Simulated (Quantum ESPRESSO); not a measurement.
# Simulated XPS, UPS and emission spectra of MnO2, part 7 of 28

What would valence photoemission of MnO2 look like, and what sets its shape?

Quantum ESPRESSO 7.5; DFT, PBE, plane waves, ultrasoft GBRV pseudopotentials, scalar-relativistic (the session's first sound run).

So far, absolute magnetization (μB): step 2 (the base run: self-consistent run) 6.19; step 6 (PBE+U ultrasoft GBRV) 6.87.

## 8. Projected DOS and spectra

Level of this step: DFT, PBE+U, plane waves, ultrasoft GBRV pseudopotentials, scalar-relativistic (Quantum ESPRESSO).

projwfc.x splits the states by atom and shell, which the spectra need, since each shell has its own cross section.

projwfc.in

```
&projwfc
  prefix = 'pes'
  outdir = './tmp'
  filpdos = 'pes'
  ngauss = 0
  degauss = 0.00735
  DeltaE = 0.05
  Emin = -25.51
  Emax = 22.49
/
```

Command:

```sh
$ OMP_NUM_THREADS=1 mpirun -n 4 projwfc.x -nk 4 -in projwfc.in > projwfc.out
```

The program printed:

```text
[banner, memory and clock lines left out]
Program PROJWFC v.7.5 starts

          URL

     ./tmp/pes.save/

     IMPORTANT: XC functional enforced from input :
     Exchange-correlation= PBE
                           (   1   4   3   4   0   0   0)
     Any further DFT definition will be discarded
     Please, verify this is what you really want

     G-vector sticks info

     Check: negative core charge=   -0.000050

     negative rho (up, down):  0.000E+00 5.986E-04

     Gaussian broadening (read from input): ngauss,degauss=   0    0.007350

     Calling projwave ....

  Problem Sizes
  natomwfc =           42
  nbnd     =           45
  nkstot   =          240
  npwx     =         1628
  nkb      =           88

     Atomic states used for projection
     (read from pseudopotential files):

     state #   1: atom   1 (Mn ), wfc  1 (l=0 m= 1)
     state #   2: atom   1 (Mn ), wfc  2 (l=1 m= 1)
     state #   3: atom   1 (Mn ), wfc  2 (l=1 m= 2)
     state #   4: atom   1 (Mn ), wfc  2 (l=1 m= 3)
     state #   5: atom   1 (Mn ), wfc  3 (l=0 m= 1)
     state #   6: atom   1 (Mn ), wfc  4 (l=2 m= 1)
     state #   7: atom   1 (Mn ), wfc  4 (l=2 m= 2)
     state #   8: atom   1 (Mn ), wfc  4 (l=2 m= 3)
     state #   9: atom   1 (Mn ), wfc  4 (l=2 m= 4)
     state #  10: atom   1 (Mn ), wfc  4 (l=2 m= 5)
     state #  11: atom   1 (Mn ), wfc  5 (l=1 m= 1)
     state #  12: atom   1 (Mn ), wfc  5 (l=1 m= 2)
     state #  13: atom   1 (Mn ), wfc  5 (l=1 m= 3)
     state #  14: atom   2 (Mn ), wfc  1 (l=0 m= 1)
     state #  15: atom   2 (Mn ), wfc  2 (l=1 m= 1)
     state #  16: atom   2 (Mn ), wfc  2 (l=1 m= 2)
     state #  17: atom   2 (Mn ), wfc  2 (l=1 m= 3)
     state #  18: atom   2 (Mn ), wfc  3 (l=0 m= 1)
     state #  19: atom   2 (Mn ), wfc  4 (l=2 m= 1)
     state #  20: atom   2 (Mn ), wfc  4 (l=2 m= 2)
     state #  21: atom   2 (Mn ), wfc  4 (l=2 m= 3)
     state #  22: atom   2 (Mn ), wfc  4 (l=2 m= 4)
     state #  23: atom   2 (Mn ), wfc  4 (l=2 m= 5)
     state #  24: atom   2 (Mn ), wfc  5 (l=1 m= 1)
     state #  25: atom   2 (Mn ), wfc  5 (l=1 m= 2)
     state #  26: atom   2 (Mn ), wfc  5 (l=1 m= 3)
     state #  27: atom   3 (O  ), wfc  1 (l=0 m= 1)
     state #  28: atom   3 (O  ), wfc  2 (l=1 m= 1)
     state #  29: atom   3 (O  ), wfc  2 (l=1 m= 2)
     state #  30: atom   3 (O  ), wfc  2 (l=1 m= 3)
     state #  31: atom   4 (O  ), wfc  1 (l=0 m= 1)
     state #  32: atom   4 (O  ), wfc  2 (l=1 m= 1)
     state #  33: atom   4 (O  ), wfc  2 (l=1 m= 2)
     state #  34: atom   4 (O  ), wfc  2 (l=1 m= 3)
     state #  35: atom   5 (O  ), wfc  1 (l=0 m= 1)
     state #  36: atom   5 (O  ), wfc  2 (l=1 m= 1)
     state #  37: atom   5 (O  ), wfc  2 (l=1 m= 2)
     state #  38: atom   5 (O  ), wfc  2 (l=1 m= 3)
     state #  39: atom   6 (O  ), wfc  1 (l=0 m= 1)
     state #  40: atom   6 (O  ), wfc  2 (l=1 m= 1)
     state #  41: atom   6 (O  ), wfc  2 (l=1 m= 2)
     state #  42: atom   6 (O  ), wfc  2 (l=1 m= 3)

 k =   0.0000000000  0.0000000000  0.0000000000
==== e(   1) =   -71.77089 eV ====
     psi = 0.494*[#   1]+0.494*[#  14]+0.004*[#   5]+0.004*[#  18]
    |psi|^2 = 1.000
==== e(   2) =   -71.76845 eV ====
     psi = 0.485*[#   1]+0.485*[#  14]+0.003*[#  29]+0.003*[#  30]+0.003*[#  33]
          +0.003*[#  34]+0.003*[#  37]+0.003*[#  38]+0.003*[#  41]+0.003*[#  42]
          +0.003*[#   5]+0.003*[#  18]
    |psi|^2 = 1.000
==== e(   3) =   -40.46132 eV ====
     psi = 0.491*[#   2]+0.491*[#  15]+0.005*[#  11]+0.005*[#  24]+0.002*[#  28]
          +0.002*[#  32]+0.002*[#  36]+0.002*[#  40]
    |psi|^2 = 1.000
==== e(   4) =   -40.45295 eV ====
     psi = 0.489*[#   2]+0.489*[#  15]+0.010*[#  11]+0.010*[#  24]
    |psi|^2 = 1.000
==== e(   5) =   -40.43442 eV ====
     psi = 0.248*[#   3]+0.248*[#   4]+0.248*[#  16]+0.248*[#  17]+0.001*[#  27]
          +0.001*[#  31]+0.001*[#  35]+0.001*[#  39]
    |psi|^2 = 1.000
==== e(   6) =   -40.43442 eV ====
     psi = 0.248*[#   3]+0.248*[#   4]+0.248*[#  16]+0.248*[#  17]+0.001*[#  27]
          +0.001*[#  31]+0.001*[#  35]+0.001*[#  39]
    |psi|^2 = 1.000
==== e(   7) =   -40.38046 eV ====
     psi = 0.247*[#   3]+0.247*[#   4]+0.247*[#  16]+0.247*[#  17]+0.001*[#  12]
          +0.001*[#  13]+0.001*[#  25]+0.001*[#  26]+0.001*[#  29]+0.001*[#  30]
          +0.001*[#  33]+0.001*[#  34]+0.001*[#  37]+0.001*[#  38]+0.001*[#  41]
          +0.001*[#  42]
    |psi|^2 = 1.000
==== e(   8) =   -40.38046 eV ====
     psi = 0.247*[#   3]+0.247*[#   4]+0.247*[#  16]+0.247*[#  17]+0.001*[#  12]
          +0.001*[#  13]+0.001*[#  25]+0.001*[#  26]+0.001*[#  29]+0.001*[#  30]
          +0.001*[#  33]+0.001*[#  34]+0.001*[#  37]+0.001*[#  38]+0.001*[#  41]
          +0.001*[#  42]
    |psi|^2 = 1.000
==== e(   9) =    -8.99435 eV ====
     psi = 0.191*[#   5]+0.191*[#  18]+0.150*[#  27]+0.150*[#  31]+0.150*[#  35]
          +0.150*[#  39]+0.005*[#   1]+0.005*[#  14]+0.002*[#   6]+0.002*[#  19]

    |psi|^2 = 0.997
==== e(  10) =    -7.14786 eV ====
     psi = 0.204*[#  27]+0.204*[#  31]+0.204*[#  35]+0.204*[#  39]+0.036*[#  10]
          +0.036*[#  23]+0.033*[#   6]+0.033*[#  19]+0.017*[#   5]+0.017*[#  18]
          +0.001*[#  29]+0.001*[#  30]+0.001*[#  33]+0.001*[#  34]+0.001*[#  37]
          +0.001*[#  38]+0.001*[#  41]+0.001*[#  42]
    |psi|^2 = 0.999
==== e(  11) =    -6.66395 eV ====
     psi = 0.199*[#  27]+0.199*[#  31]+0.199*[#  35]+0.199*[#  39]+0.049*[#  12]
          +0.049*[#  13]+0.049*[#  25]+0.049*[#  26]+0.001*[#   3]+0.001*[#   4]
          +0.001*[#  16]+0.001*[#  17]
    |psi|^2 = 0.999
==== e(  12) =    -6.66395 eV ====
     psi = 0.199*[#  27]+0.199*[#  31]+0.199*[#  35]+0.199*[#  39]+0.049*[#  12]
          +0.049*[#  13]+0.049*[#  25]+0.049*[#  26]+0.001*[#   3]+0.001*[#   4]
          +0.001*[#  16]+0.001*[#  17]
    |psi|^2 = 0.999
==== e(  13) =     2.15367 eV ====
     psi = 0.112*[#  10]+0.112*[#  23]+0.104*[#   6]+0.104*[#  19]+0.060*[#  29]
          +0.060*[#  30]+0.060*[#  33]+0.060*[#  34]+0.060*[#  37]+0.060*[#  38]
          +0.060*[#  41]+0.060*[#  42]+0.034*[#   5]+0.034*[#  18]+0.004*[#   1]
          +0.004*[#  14]+0.004*[#  27]+0.004*[#  31]+0.004*[#  35]+0.004*[#  39]

    |psi|^2 = 0.999
==== e(  14) =     2.78205 eV ====
     psi = 0.303*[#   6]+0.303*[#  19]+0.046*[#  29]+0.046*[#  30]+0.046*[#  33]
          +0.046*[#  34]+0.046*[#  37]+0.046*[#  38]+0.046*[#  41]+0.046*[#  42]
          +0.011*[#  10]+0.011*[#  23]+0.001*[#   5]+0.001*[#  18]
    |psi|^2 = 1.000
==== e(  15) =     3.05973 eV ====
     psi = 0.300*[#   9]+0.300*[#  22]+0.050*[#  29]+0.050*[#  30]+0.050*[#  33]
          +0.050*[#  34]+0.050*[#  37]+0.050*[#  38]+0.050*[#  41]+0.050*[#  42]

    |psi|^2 = 0.998
[...]
psi = 0.006*[#   9]+0.006*[#  22]
[...]
+0.001*[#  10]+0.001*[#  23]
[...]
+0.002*[#  36]+0.002*[#  40]
[...]
k =   0.0000000000  0.0000000000  0.2187012083
[...]
psi = 0.479*[#   1]+0.479*[#  14]+0.019*[#  11]+0.019*[#  24]
[...]
+0.002*[#  41]+0.002*[#  42]+0.001*[#  11]+0.001*[#  24]
[...]
psi = 0.248*[#   3]+0.248*[#   4]+0.248*[#  16]+0.248*[#  17]
[...]
psi = 0.248*[#   3]+0.248*[#   4]+0.248*[#  16]+0.248*[#  17]
[...]
+0.001*[#   6]+0.001*[#  19]
[...]
+0.010*[#   5]+0.010*[#  18]
[...]
+0.003*[#  35]+0.003*[#  39]
[...]
+0.014*[#  10]+0.014*[#  23]+0.001*[#   5]+0.001*[#  18]
[...]
psi = 0.499*[#   9]+0.499*[#  22]
[...]
+0.002*[#   1]+0.002*[#  14]
[...]
+0.004*[#   5]+0.004*[#  18]+0.004*[#  10]+0.004*[#  23]
[...]
+0.001*[#  27]+0.001*[#  31]+0.001*[#  35]+0.001*[#  39]
[...]
+0.001*[#  27]+0.001*[#  31]+0.001*[#  35]+0.001*[#  39]
[...]
+0.005*[#  41]+0.005*[#  42]+0.002*[#  11]+0.002*[#  24]
[...]
+0.004*[#  12]+0.004*[#  13]+0.004*[#  25]+0.004*[#  26]
[...]
psi = 0.006*[#   9]+0.006*[#  22]
[...]
k =   0.0000000000  0.0000000000  0.3280518124
[...]
psi = 0.473*[#   1]+0.473*[#  14]+0.024*[#  11]+0.024*[#  24]
[...]
psi = 0.495*[#   2]+0.495*[#  15]+0.002*[#   5]+0.002*[#  18]
[...]
psi = 0.248*[#   3]+0.248*[#   4]+0.248*[#  16]+0.248*[#  17]
[...]
psi = 0.248*[#   3]+0.248*[#   4]+0.248*[#  16]+0.248*[#  17]
[...]
psi = 0.247*[#   3]+0.247*[#   4]+0.247*[#  16]+0.247*[#  17]
[...]
psi = 0.247*[#   3]+0.247*[#   4]+0.247*[#  16]+0.247*[#  17]
[...]
psi = 0.499*[#   9]+0.499*[#  22]
[...]
psi = 0.005*[#   9]+0.005*[#  22]
[...]
k =   0.0000000000  0.0000000000  0.4374024166
[...]
psi = 0.494*[#   2]+0.494*[#  15]+0.002*[#   5]+0.002*[#  18]
[...]
psi = 0.247*[#   3]+0.247*[#   4]+0.247*[#  16]+0.247*[#  17]
[...]
psi = 0.247*[#   3]+0.247*[#   4]+0.247*[#  16]+0.247*[#  17]
[...]
psi = 0.003*[#   9]+0.003*[#  22]
[...]
k =   0.0000000000  0.0000000000  0.5467530207
[...]
psi = 0.493*[#   2]+0.493*[#  15]
[...]
psi = 0.247*[#   3]+0.247*[#   4]+0.247*[#  16]+0.247*[#  17]
[...]
psi = 0.247*[#   3]+0.247*[#   4]+0.247*[#  16]+0.247*[#  17]
[...]
psi = 0.002*[#   9]+0.002*[#  22]
[...]
k =   0.0000000000  0.0000000000  0.6561036249
[...]
psi = 0.493*[#   2]+0.493*[#  15]
[...]
psi = 0.493*[#   2]+0.493*[#  15]+0.002*[#  11]+0.002*[#  24]
[...]
psi = 0.248*[#   3]+0.248*[#   4]+0.248*[#  16]+0.248*[#  17]
[...]
psi = 0.248*[#   3]+0.248*[#   4]+0.248*[#  16]+0.248*[#  17]
[...]
psi = 0.001*[#   9]+0.001*[#  22]
[...]
+0.005*[#  38]+0.005*[#  41]+0.005*[#  42]
[...]
+0.007*[#  32]+0.007*[#  36]+0.007*[#  40]
[...]
k =   0.0000000000  0.0000000000 -0.7654542290
==== e(   1) = 
[... cut ...]
[...]
+0.001*[#  35]+0.001*[#  39]
[...]
+0.001*[#  35]+0.001*[#  39]
[...]
+0.001*[#   1]+0.001*[#  14]
[...]
+0.001*[#   1]+0.001*[#  14]
[...]
psi = 0.002*[#  12]+0.002*[#  13]+0.002*[#  25]+0.002*[#  26]
[...]
psi = 0.002*[#  12]+0.002*[#  13]+0.002*[#  25]+0.002*[#  26]
[...]
+0.001*[#  19]
[...]
+0.001*[#  19]
[...]
k =  -0.5000000000 -0.5000000000  0.2187012083
[...]
+0.001*[#  41]+0.001*[#  42]
[...]
+0.001*[#  41]+0.001*[#  42]
[...]
+0.001*[#  32]+0.001*[#  36]+0.001*[#  40]
[...]
+0.001*[#  32]+0.001*[#  36]+0.001*[#  40]
[...]
+0.002*[#  13]+0.002*[#  25]+0.002*[#  26]
[...]
+0.002*[#  13]+0.002*[#  25]+0.002*[#  26]
[...]
+0.001*[#  13]+0.001*[#  25]+0.001*[#  26]
[...]
+0.001*[#  13]+0.001*[#  25]+0.001*[#  26]
[...]
+0.001*[#  41]+0.001*[#  42]
[...]
+0.001*[#  41]+0.001*[#  42]
[...]
+0.002*[#  17]
[...]
+0.002*[#  17]
[...]
+0.004*[#  40]
[...]
+0.004*[#  40]
[...]
+0.001*[#  39]
[...]
+0.001*[#  39]
[...]
+0.005*[#  35]+0.005*[#  39]+0.002*[#   5]+0.002*[#  18]
[...]
+0.005*[#  35]+0.005*[#  39]+0.002*[#   5]+0.002*[#  18]
[...]
+0.008*[#   5]+0.008*[#  18]+0.001*[#  11]+0.001*[#  24]
    |psi|^2 = 0.994
==== e(  32) =    14.94166 eV ====
     psi = 0.197*[#   6]+0.197*[#  19]+0.157*[#  10]+0.157*[#  23]+0.022*[#  29]
[...]
+0.008*[#   5]+0.008*[#  18]+0.001*[#  11]+0.001*[#  24]
    |psi|^2 = 0.994
==== e(  33) =    15.11028 eV ====
     psi = 0.161*[#   7]+0.161*[#   8]+0.161*[#  20]+0.161*[#  21]+0.073*[#  28]
[...]
+0.002*[#  12]+0.002*[#  13]+0.002*[#  25]+0.002*[#  26]
    |psi|^2 = 0.991
==== e(  34) =    15.11028 eV ====
     psi = 0.161*[#   7]+0.161*[#   8]+0.161*[#  20]+0.161*[#  21]+0.073*[#  28]
[...]
+0.002*[#  12]+0.002*[#  13]+0.002*[#  25]+0.002*[#  26]
    |psi|^2 = 0.991
==== e(  35) =    22.87801 eV ====
     psi = 0.151*[#  12]+0.151*[#  13]+0.151*[#  25]+0.151*[#  26]+0.039*[#  27]
[...]
|psi|^2 = 0.935
==== e(  36) =    22.87801 eV ====
     psi = 0.151*[#  12]+0.151*[#  13]+0.151*[#  25]+0.151*[#  26]+0.039*[#  27]
[...]
+0.019*[#  33]+0.019*[#  34]+0.019*[#  37]+0.019*[#  38]+0.019*[#  41]
          +0.019*[#  42]+0.004*[#  28]+0.004*[#  32]+0.004*[#  36]+0.004*[#  40]

    |psi|^2 = 0.935
==== e(  37) =    24.11939 eV ====
     psi = 0.292*[#   5]+0.292*[#  18]+0.049*[#  11]+0.049*[#  24]+0.033*[#  27]
          +0.033*[#  31]+0.033*[#  35]+0.033*[#  39]+0.013*[#  29]+0.013*[#  30]
          +0.013*[#  33]+0.013*[#  34]+0.013*[#  37]+0.013*[#  38]+0.013*[#  41]
          +0.013*[#  42]+0.002*[#  28]+0.002*[#  32]+0.002*[#  36]+0.002*[#  40]
          +0.002*[#   6]+0.002*[#  19]+0.002*[#  10]+0.002*[#  23]
    |psi|^2 = 0.940
==== e(  38) =    24.11939 eV ====
     psi = 0.292*[#   5]+0.292*[#  18]+0.049*[#  11]+0.049*[#  24]+0.033*[#  27]
          +0.033*[#  31]+0.033*[#  35]+0.033*[#  39]+0.013*[#  29]+0.013*[#  30]
          +0.013*[#  33]+0.013*[#  34]+0.013*[#  37]+0.013*[#  38]+0.013*[#  41]
          +0.013*[#  42]+0.002*[#  28]+0.002*[#  32]+0.002*[#  36]+0.002*[#  40]
          +0.002*[#   6]+0.002*[#  19]+0.002*[#  10]+0.002*[#  23]
    |psi|^2 = 0.940
==== e(  39) =    26.29351 eV ====
     psi = 0.011*[#  12]+0.011*[#  13]+0.011*[#  25]+0.011*[#  26]+0.002*[#  28]
          +0.002*[#  32]+0.002*[#  36]+0.0
```

Elapsed: 3.7 s, on 4 MPI ranks of Arm Neoverse V2, shared host; 16 s of CPU time.

This step gave:

| Quantity | Value |
| --- | --- |
| share of occupied states in no projected shell | 0.0019 of the occupied states in the window |
| DOS at the Fermi level | 0.4296 states/eV/cell |

The DOS has structure finer than the step of the table below, so its rows give means over 2 eV, whole bins alone (the curve runs from -21.2 to 12.0 eV). Peaks (eV: height): total -17.4: 13.2, -4.6: 6.85, -1.2: 5.75, 2.8: 6.99; O 2p -4.6: 3.03, -3.1: 3.81, -1.2: 4.94, -0.5: 4.23; Mn 3d -5.1: 3.58, 2.5: 4.84, 2.8: 5.33, 4.6: 1.68; Mn 4p -17.4: 1.55, -5.4: 0.265, -3.1: 0.312; Mn 4s -18.5: 0.288, -6.1: 0.179, -3.1: 0.111, 11.5: 0.127.

Table of DOS by E, zero at the Fermi level; means over each step; values in states/eV/cell:

```
E (eV)    total     O 2p    Mn 3d    Mn 4p    Mn 4s     O 2s
   -20    0.129   6.5e-4   6.0e-4   0.0175   0.0331   0.0765
   -18     3.87   0.0135    0.187    0.549    0.155     2.96
   -16  0.00360        0   1.4e-4   5.2e-4   2.1e-6  0.00293
   -14        0        0        0        0        0        0
   -12        0        0        0        0        0        0
   -10        0        0        0        0        0        0
    -8    0.889    0.362    0.477   0.0245   0.0192  0.00568
    -6     4.12     2.01     1.85    0.129   0.0978   0.0275
    -4     4.77     2.72     1.74    0.174   0.0847   0.0454
    -2     3.73     2.97    0.570    0.118   0.0180   0.0385
     0     1.87     1.42    0.378   0.0132  0.00189   0.0454
     2     3.29    0.775     2.39   0.0178  0.00906   0.0762
     4     2.99    0.732     2.14   0.0211  0.00513   0.0765
     6    0.349    0.126    0.216  0.00169   3.2e-4  0.00268
     8   0.0335  0.00119   9.9e-5  0.00520   0.0141   0.0121
    10    0.354   0.0394  0.00190    0.131   0.0686    0.104
```

Simulated valence spectra by photon energy, shown to 13 eV, since a deeper line would dwarf them at some energies; the 100 % can be that line's tail at the edge; this run's widths, added to any smearing of the DOS itself: Gaussian 0.15 eV, Lorentzian 0.1 eV plus 0.08 an eV of depth. Table of intensity by binding energy, zero at the Fermi level; values in % of the maximum within 13 eV:

```
binding energy (eV)  21.2 eV  40.8 eV  100 eV  1486.7 eV  5950 eV
               -1.0     2.03     2.18    1.84       2.08     3.72
               -0.5     3.39     3.57    2.88       2.84     4.57
                0.0     14.6     15.0    11.4       8.96     11.2
                0.5     86.3     86.1    61.3       38.1     34.1
                1.0     84.4     83.9    58.9       37.9     40.1
                1.5     80.2     80.9    59.2       42.9     51.7
                2.0     64.0     65.9    50.9       39.6     49.0
                2.5     59.2     61.4    48.4       38.2     46.1
                3.0     77.5     81.5    66.5       56.2     76.4
                3.5     76.0     81.3    69.0       61.3     86.5
                4.0     57.0     64.2    60.4       57.5     77.7
                4.5     69.1     85.5    93.9       93.9     99.1
                5.0     69.6     87.8    99.5       99.5     97.8
                5.5     65.7     79.9    85.8       85.2     96.4
                6.0     57.3     68.5    71.5       71.6     93.8
                6.5     36.7     44.6    47.6       49.1     64.8
                7.0     27.2     34.6    39.5       41.3     47.0
                7.5     19.8     25.5    29.5       31.9     38.9
                8.0     10.0     12.8    14.6       17.3     25.7
                8.5     4.67     5.96    6.76       9.38     16.8
                9.0     2.71     3.50    3.98       6.78     14.3
                9.5     1.86     2.46    2.83       5.95     14.1
               10.0     1.39     1.89    2.22       5.76     14.8
               10.5     1.09     1.55    1.88       5.92     16.2
               11.0    0.882     1.34    1.67       6.35     18.1
               11.5        -     1.20    1.57       7.03     20.7
               12.0        -     1.12    1.54       8.01     24.1
               12.5        -     1.09    1.58       9.35     28.6
```

Spectra as before, but with a recipe of its own (widths, and in some runs the light), which changes peak heights and what is resolved: Gaussian 0.15 eV, Lorentzian 0.1 eV plus 0.08 times the binding energy, linear light, analyser at 0°, Fermi edge at 300 K; some photon energies differ too.

Side by side:

```
                               quantity  this run  base run  difference
DOS at the Fermi level (states/eV/cell)    0.4296    0.5387      -0.109
```

(Part 7 of 28 ends here.)

[Logs are printed without paths, hosts, clocks, repeated set-up lines and the standing remarks that a program may print on its own settings, such as how far it seeks lower states.]

[Hosts, paths, dates, database ids (printed as entryN), source tags and the programs' standing remarks are cut or masked in the printed files.]

[Maps of the electrostatic potential energy from the unnamed code leave out the sawtooth potential of an applied field or a dipole correction, so their vacuum need not be flat; work functions include it.]

[Peak lists hold at most the 14 tallest peaks of each spectrum; further lines can be left out.]
